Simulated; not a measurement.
# Band gap of GaS/GaS (GaSe type bilayer) from density functionals to GW

Which level of theory is worth its cost for the gap of GaS/GaS (GaSe type bilayer)?

Method: density functionals, hybrids and G0W0, plane waves, PAW.

Most raw output is cut from this account.

## Step 1: Set-up

The cell holds 8 atoms: 4 Ga and 4 S. Cell: a = 3.593 Å, b = 3.593 Å, c = 47.900 Å, α = 90.0°, β = 90.0°, γ = 120.0°. Regions: layer 1 (GaS), 4 atoms (2 Ga and 2 S); layer 2 (GaS), 4 atoms (2 Ga and 2 S). Vacuum lies along c.

The structure was relaxed with PBE-D3(BJ). The runs that relaxed it are not among those shown. The Coulomb interaction is cut off across the vacuum.

## Step 2: PBE on the 6×6×1 mesh

Levels along a band path, at the cheap level, show where the edges lie and whether the meshes to come will hold them.

This step: DFT, PBE, plane waves, PAW; PAW set soft_1.

File input.yaml:

```yaml
crystal:
  lattice:
    - [3.5934409483, 0.0, 0.0]
    - [-1.7967204741, 3.1120111482, 0.0]
    - [0.0, 0.0, 47.9]
  atoms:
    - { symbol: Ga, position: [0.3333333333, 0.6666666667, 0.4452437401] }
    - { symbol: Ga, position: [0.3333333333, 0.6666666667, 0.3941077785] }
    - { symbol: S, position: [0.6666666667, 0.3333333333, 0.467930262] }
    - { symbol: S, position: [0.6666666667, 0.3333333333, 0.3713226345] }
    - { symbol: Ga, position: [0.6666666667, 0.3333333333, 0.605892803] }
    - { symbol: Ga, position: [0.6666666667, 0.3333333333, 0.554759299] }
    - { symbol: S, position: [0.0, 0.0, 0.6286773655] }
    - { symbol: S, position: [0.0, 0.0, 0.5320610374] }
  periodic: [true, true, false]
kpoints:
  mp_grid: { grid: [6, 6, 1] }
  band_path:
    path:
      - [0, 0, 0]
      - [0.5, 0, 0]
      - [0.3333333333333, 0.3333333333333, 0]
      - [0, 0, 0]
    npoints: 10
hamiltonian:
  xc: pbe
  pseudopotentials: { kind: paw, paw: { folder: soft_1 } }
scf:
  occupations: { method: fermi_dirac, width: 0.02 }
  n_extra_bands: 6
output:
  eigenvalues: true
  write_density: true
  write_potential: true
  elf: true
  volumetric_format: npy
```

Launch:

```console
dft run input.yaml --threads 4 --pin off --max-ram 17510MiB --backend cpu --events-out ev --progress --plain --runs-dir out
```

Run time: 28 s. Hardware: 4 threads of Arm Neoverse N1, shared host; peak memory 1.1 GiB.

This step gave:

```yaml
filled_bands: 38
gap: 2.073 eV
valence_top_at: k = (0.100, 0.000, 0.000)
conduction_bottom_at: M
least_direct_gap: 2.172 eV
cell_height: 47.90 Å
thickness_between_outer_atoms: 12.33 Å
ionisation_potential_top_face: 5.924 eV
electron_affinity_top_face: 3.850 eV
```

The gap is indirect, with the least direct gap 0.10 eV higher.

## Step 3: PBE+SOC on the 6×6×1 mesh

Spin-orbit coupling can split or shift the edges; a non-collinear run measures by how much.

This step: DFT, PBE with spin-orbit coupling, plane waves, PAW; PAW set soft_1.

input.yaml, the sections that differ from step 2:

```yaml
kpoints:
  mp_grid: { grid: [6, 6, 1] }
  band_path:
    path:
      - [0.0, 0.0, 0.0]
      - [0.5, 0.0, 0.0]
      - [0.3333333333, 0.3333333333, 0.0]
      - [0.1, 0.0, 0.0]
    npoints: 1
hamiltonian:
  xc: pbe
  pseudopotentials: { kind: paw_fr, paw: { folder: soft_1 } }
scf:
  occupations: { method: fixed }
  n_extra_bands: 12
magnetization:
  noncollinear: true
  spin_orbit: true
# crystal, output: as in step 2
```

It took 2 min on 4 threads; peak memory 3.4 GiB; 7.8 min of CPU time.

Numbers from this step:

```
gap                             : 2.072 eV
valence top at                  : k = (0.100, 0.000, 0.000)
conduction bottom at            : M
least direct gap                : 2.170 eV
cell height                     : 47.90 Å
thickness between outer atoms   : 12.33 Å
ionisation potential (top face) : 5.922 eV
electron affinity (top face)    : 3.850 eV
```

The gap is that of PBE.

## Step 4: HSE06 on the 6×6×1 mesh

HSE06 mixes in a quarter of exact exchange at short range. Exchange couples all pairs of k points, which makes a full band path dear, so levels are read on the mesh and at chosen points.

This step: DFT, HSE06, plane waves, PAW; PAW set soft_1.

Edit input.yaml of step 3 so:

```diff
@@ -25,10 +25,7 @@
 hamiltonian:
-  xc: pbe
-  pseudopotentials: { kind: paw_fr, paw: { folder: soft_1 } }
+  xc: hse06
+  pseudopotentials: { kind: paw, paw: { folder: soft_1 } }
 scf:
   occupations: { method: fixed }
-  n_extra_bands: 12
-magnetization:
-  noncollinear: true
-  spin_orbit: true
+  n_extra_bands: 6
 output:
```

Elapsed: 7.6 min, on 4 threads; peak memory 9.1 GiB; 29 min of CPU time.

Numbers from this step:

```yaml
gap: 2.814 eV
valence_top_at: k = (0.100, 0.000, 0.000)
conduction_bottom_at: M
least_direct_gap: 3.161 eV
ionisation_potential_top_face: 6.505 eV
electron_affinity_top_face: 3.691 eV
```

The gap stands +0.74 eV against PBE.

## Step 5: G0W0@PBE, 6×6×1 mesh, 496 empty bands, screening to 55 eV, PAW set soft_1 files

Now the one-shot GW correction: screening in the RPA, then the self-energy of the levels asked for. This step takes PAW set soft_1 files.

This step: G0W0 on PBE, plane waves, PAW; PAW set soft_1.

Edit input.yaml of step 4 so:

```diff
@@ -17,11 +17,4 @@
   mp_grid: { grid: [6, 6, 1] }
-  band_path:
-    path:
-      - [0.0, 0.0, 0.0]
-      - [0.5, 0.0, 0.0]
-      - [0.3333333333, 0.3333333333, 0.0]
-      - [0.1, 0.0, 0.0]
-    npoints: 1
 hamiltonian:
-  xc: hse06
+  xc: pbe
   pseudopotentials: { kind: paw, paw: { folder: soft_1 } }
@@ -29,8 +22,8 @@
   occupations: { method: fixed }
-  n_extra_bands: 6
-output:
-  eigenvalues: true
-  write_density: true
-  write_potential: true
-  elf: true
-  volumetric_format: npy
+  convergence: { dr2_threshold: 1.0e-10 }
+gw:
+  n_empty_bands: 496
+  ecut_chi: 55.0
+  qp_bands: [v2, c2]
+  qp_kpoints: band_edges
+  screening: { model: contour_deformation }
```

The job ended after 19 min (4 threads; peak memory 6.9 GiB; 75 min of CPU time).

This step gave:

- bands summed: 534
- plane waves in the screening matrix: 489
- G0W0 gap on the mesh: 3.065 eV
- k of the valence top: 0, 0, 0
- k of the conduction bottom: 0, -0.5, 0
- starting gap on the mesh: 2.102 eV
- least direct G0W0 gap on the computed points: 3.488 eV

The gap on the mesh goes from 2.10 eV to 3.06 eV, a correction of +0.96 eV. Between the two edge states, bare exchange in place of the xc potential would open the gap by 5.83 eV, and correlation takes back 4.86 eV. The start differs from the 2.07 eV found before because this mesh misses an edge.

## Step 6: Gap and cost by level

Times are wall times on 4 threads of Arm Neoverse N1, shared host, good to a factor of about two. G0W0 rows are gaps on the mesh, lowered by the amount that the mesh misses the start's edges, a rough step that assumes the same correction there, and left as they are where G0W0 moved an edge. Each GW time includes its own self-consistent start, and the row with a band path holds that path's cost.

| level | mesh | empty bands, cutoff | gap (eV) | least direct gap (eV) | time |
| --- | --- | --- | --- | --- | --- |
| PBE | 6×6×1 | - | 2.07 | 2.17 | 28 s |
| PBE+SOC | 6×6×1 | - | 2.07 | 2.17 | 2 min |
| HSE06 | 6×6×1 | - | 2.81 | 3.16 | 7.6 min |
| G0W0@PBE | 6×6×1 | 496, 55 eV | 3.04 | - | 19 min |

## Step 7: Outcome

* PBE: 2.07 eV
* PBE+SOC: 2.07 eV
* HSE06: 2.81 eV
* G0W0@PBE: 3.04 eV (534 bands)
* how G0W0 is read: gap on the mesh, lowered by the amount that the mesh misses the start's edges, a rough step that assumes the same correction there
* known limits: not at the basis limit; coarse mesh for a sheet; no spin-orbit coupling

What this shows: The lowest rung within 0.25 eV of G0W0@PBE is HSE06 (2.81 eV). Of the functionals, HSE06 lies nearest G0W0@PBE (−0.22 eV), at 0.39 times its time. Spin-orbit coupling changes the PBE gap by −0.001 eV; only rows marked SOC hold it. Bands and cutoff are finite, so the gap is not at the basis limit. The miss can reach some tenths of an eV and take either sign; the mesh is an error of its own. The mesh in the plane is coarse for a sheet; gap and any exciton binding can still move on denser ones.

[Paths, hosts, dates, memory and timing lines, banners, echoed tables and standing remarks are left out of the program output.]

[Logs are printed without paths, hosts, clocks, repeated set-up lines and the standing remarks that a program may print on its own settings, such as how far it seeks lower states.]

[Runs of the session that timed out or met a known fault of the program may be left out.]

[Cells called generated may have been cut or substituted from an entry of the Crystallography Open Database or the Materials Project.]

[Hosts, paths, dates, database ids (printed as entryN), source tags and the programs' standing remarks are cut or masked in the printed files.]
